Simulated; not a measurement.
# What other settings do to the phonons of Ag3TeF (built on the sites of a database entry of Ag3SI), part 2 of 2

Aim: a phonon run on Ag3TeF (built on the sites of a database entry of Ag3SI) at the usual settings, then tests of other inputs against it.

DFT PBE, scalar-relativistic, plane waves, norm-conserving pseudopotentials.

So far: Starting point; Linear response at the zone centre.

The structure was built from a prototype and need not be the compound's stable phase.

## 2. Linear response at the zone centre (continued)

Without the LO-TO term. Patterns of degenerate modes are one choice out of their space. The modes at Γ (shares of kinetic energy by element, %) (negative means imaginary):

| mode | frequency (cm⁻¹) | symmetry | Ag % | Te % | F % |
| --- | --- | --- | --- | --- | --- |
| 1 | -116.6 | T1u | 16 | 1 | 83 |
| 2 | -116.6 | T1u | 16 | 1 | 83 |
| 3 | -116.6 | T1u | 16 | 1 | 83 |
| 4 | -57.1 | T2u | 100 | 0 | 0 |
| 5 | -57.1 | T2u | 100 | 0 | 0 |
| 6 | -57.1 | T2u | 100 | 0 | 0 |
| 7 | -52.5 | T1u | 59 | 28 | 13 |
| 8 | -52.5 | T1u | 59 | 28 | 13 |
| 9 | -52.5 | T1u | 59 | 28 | 13 |
| 10 | 0.0 | acoustic | 69 | 27 | 4 |
| 11 | 0.0 | acoustic | 69 | 27 | 4 |
| 12 | 0.0 | acoustic | 69 | 27 | 4 |
| 13 | 217.8 | T1u | 56 | 44 | 0 |
| 14 | 217.8 | T1u | 56 | 44 | 0 |
| 15 | 217.8 | T1u | 56 | 44 | 0 |

Displacements in mode 1 (-116.6 cm⁻¹), the largest set to 1:
```
Ag1  0.00 -0.02  0.03
Ag2  0.00 -0.02 -0.13
Ag3  0.00  0.01 -0.13
Te4  0.00  0.01  0.04
F5   0.00  0.19  1.00
```

Displacements in mode 5 (-57.1 cm⁻¹), the largest set to 1:
```
Ag1  0.01 -0.07  0.00
Ag2  0.00  0.07  1.00
Ag3 -0.01  0.00 -1.00
Te4  0.00  0.00  0.00
F5   0.00  0.00  0.00
```

Before it was imposed, the acoustic sum rule was missed by 0.0011 eV/Å² and the charge sum rule by 0.0031 e. Small misses are needed for a sound result but don't prove that mesh and cutoff are converged. The lowest optical mode is imaginary, 116.6i cm⁻¹, so the energy falls along it.

The log warns of the k mesh: “the force constants stand on the 6×6×6 k-mesh, whose period is 13.61 times the interband length at k = (0.0000, -0.5000, -0.5000), direct gap 1.700 eV, under 14: take them and everything formed from them as unconverged”.

## 3. Test: looser force threshold

The change under test: looser force threshold. Small displacements give small forces, which a loose threshold can swamp. Against the base run the input also has finite displacements, to which this key belongs, in place of linear response, in the unit cell, no field response, no Raman tensors and a cap on SCF iterations.

Contents of input.yaml:

```yaml
crystal:
  lattice:
    - [5.2749394314, 0.0, 0.0]
    - [0.0, 5.2749394314, 0.0]
    - [0.0, 0.0, 5.2749394314]
  atoms:
    - { symbol: Ag, position: [0.5, 0.5, 0.0] }
    - { symbol: Ag, position: [0.0, 0.5, 0.5] }
    - { symbol: Ag, position: [0.5, 0.0, 0.5] }
    - { symbol: Te, position: [0.5, 0.5, 0.5] }
    - { symbol: F, position: [0.0, 0.0, 0.0] }
kpoints:
  mp_grid: { grid: [6, 6, 6] }
hamiltonian:
  xc: pbe
  pseudopotentials: { kind: nc }
scf:
  occupations: { method: fixed }
  max_iter: 50
output:
  eigenvalues: true
phonons:
  method: fd
  supercell: [1, 1, 1]
  dr2_threshold: 0.0001
  amplitude: 0.002
```

Started as:

```bash
dft run input.yaml --threads 8 --pin off --max-ram 14336MiB --backend cpu --events-out ev --progress --plain --runs-dir out
```

Numbers of over 12 decimals in the logs are rounded to 6 here.

Log:

```text
Warning: phonons.dr2_threshold = 1e-4 eV is looser than this run's default, which is 1e-7 eV or tighter. The error in the forces grows as the threshold's square root, so leave the key out unless less accurate forces are enough
[...]
Crystal: 5 atoms, lattice volume = 146.775 Å³
Basis set: ecut = 1320 eV, 15967 PW (Γ), exchange–correlation on 128×128×128 points (8 copies of the dense FFT grid, shifted against one another)
Bands: 48, of which v1, the nominal top of the filled ones, is band 40 counted from 1 (39 counted from 0)
Symmetry: 48 space group operations
k-points: 20 of 216
[...]
SCF iter   1: F=—  HF=-16292.988117 eV  |F-HF|=—  |Δ(HF+E_count)|=         —  Δρ=6.75e-2  dr2=9.18e0  ethr=3.10e-3  ⟨swp⟩=6.4  Hψ=3835  notcnv=0  defer=115
[...]
SCF iter  10: F=-16289.633387 eV  HF=-16289.633387 eV  |F-HF|=3.06e-7  |Δ(HF+E_count)|=   7.49e-6  Δρ=2.32e-5  dr2=4.72e-7  ethr=3.29e-8  ⟨swp⟩=10.7  Hψ=6045  notcnv=0
SCF 1 converged in 10 iterations: F = -16289.633387 eV  dr2 = 4.72e-7
Symmetry: 6 space group operations
k-points: 32 of 216 (time reversal used)
[...]
iter 1 solved again at ethr=3.44e-7 eV; its pass at ethr=3.10e-3 eV (dr2=2.75e-4 eV) is discarded
[...]
SCF iter   3: F=-16289.633388 eV  HF=-16289.633389 eV  |F-HF|=2.70e-7  |Δ(HF+E_count)|=   4.65e-6  Δρ=1.82e-5  dr2=3.80e-7  ethr=1.31e-8  ⟨swp⟩=8.0  Hψ=6728  notcnv=0
SCF 2 converged in 3 iterations: F = -16289.633388 eV  dr2 = 3.80e-7
[...]
SCF iter   2: F=-16289.633367 eV  HF=-16289.633369 eV  |F-HF|=1.43e-6  |Δ(HF+E_count)|=   1.96e-5  Δρ=3.25e-5  dr2=2.32e-6  ethr=1.08e-8  ⟨swp⟩=7.5  Hψ=8112  notcnv=0
SCF 3 converged in 2 iterations: F = -16289.633367 eV  dr2 = 2.32e-6
Symmetry: 2 space group operations
k-points: 68 of 216 (time reversal used)
[...]
SCF iter   2: F=-16289.633381 eV  HF=-16289.633382 eV  |F-HF|=4.66e-7  |Δ(HF+E_count)|=   1.91e-5  Δρ=2.89e-5  dr2=8.22e-7  ethr=9.44e-9  ⟨swp⟩=7.9  Hψ=18130  notcnv=0
SCF 4 converged in 2 iterations: F = -16289.633381 eV  dr2 = 8.22e-7
SCF converged after 10 iterations
Free energy (F): -16289.633387 eV
[...]
Internal energy: -16289.633387 eV  (E = F + TS)
E sigma→0 (E₀):  -16289.633387 eV
Fermi energy:    5.629190 eV
[...]
--- Band table (eV; the first three rows and the last of 20) ---
  k-point 0: bands = [... 36 lower, 2.8355, 5.4808, 5.4808, 5.4808, 6.8343, 7.6223, 7.6223, 12.4535, ... 4 higher]
  k-point 1: bands = [... 36 lower, 3.2047, 5.4161, 5.4849, 5.4849, 7.1299, 7.6600, 8.1607, 12.1235, ... 4 higher]
  k-point 2: bands = [... 36 lower, 3.6460, 5.3138, 5.4888, 5.4888, 7.2970, 7.7438, 9.8353, 11.4085, ... 4 higher]
  k-point 19: bands = [... 36 lower, 4.6042, 5.2637, 5.2637, 5.2637, 8.5839, 8.5839, 8.5839, 12.4750, ... 4 higher]
--- Phonons: 3 displaced members + reference (amplitude 0.002 Å, Σ member SCF iterations 7) ---
  symmetry images taken by strict's conditions (phonons.symmetry_images: auto; settled by no image being taken that strict refuses)
  ASR residual: 4.416e-1 → 0.000e0 eV/Å²; symmetrization residual: 1.538e-1 eV/Å²
  largest component of a force at the reference: 1.3e-27 eV/Å
  ASR residual per site (eV/Å²): 1.50e-1 1.50e-1 1.50e-1 1.67e-1 4.42e-1
[...]
density of states and harmonic sums: on the 12×12×12 q-mesh, interpolated from the force constants of a 1×1×1 supercell (no non-analytic term)
  largest difference from the sums on the solved wave vectors: F 4.99e-1 eV, S 7.06e-4 and C_V 2.08e-4 eV/K
  zero-point energy: 0.047219 eV/cell   skipped modes (ω ≤ 0): 814, of them read as no rigid motion or as one in doubt: 811 (9.592e0 modes/cell left out, lowest -113.05 cm⁻¹)   left out of the sums: 6.40e-1 of the cell's modes: C_V's classical limit lies that fraction below 3 k_B per atom; for a crystal, a wire or a layer, F and S can be off by more, and a phonons.interpolated_qmesh denser along its periods is the remedy for the sampling
```

It took 17 s on 8 threads of Intel Xeon 6975P-C (Granite Rapids), shared host; peak memory 2.7 GiB.

The run finished. A setting was moved off its sound value on purpose, so it serves as a test and not as the result.

The fault put into the input: a force threshold too loose for the displacement.

## 4. What came out

- highest optical mode at the zone centre (no LO-TO term), base: 218 cm⁻¹
- lowest optical zone-centre mode, base: -117 cm⁻¹

With finite displacements and looser force threshold in place of linear response, the modes at Γ move by up to 10.5 cm⁻¹, and the result is not to be trusted. The base run itself has imaginary modes: it ran to its end, but the structure is not a minimum. With the field response the log warns that the k mesh is coarse for the force constants too, so the frequencies may not be converged. Spin-orbit coupling is left out, which can matter for the heavy elements here. The starting cell was built on a prototype and not taken from a measurement, so the phase need not exist. These are harmonic frequencies at zero temperature: anharmonic shifts, linewidths and thermal expansion are left out.

[Logs are printed without paths, hosts, clocks, repeated set-up lines and the standing remarks that a program may print on its own settings, such as how far it seeks lower states.]

[Hosts, paths, dates, database ids (printed as entryN), source tags and the programs' standing remarks are cut or masked in the printed files.]
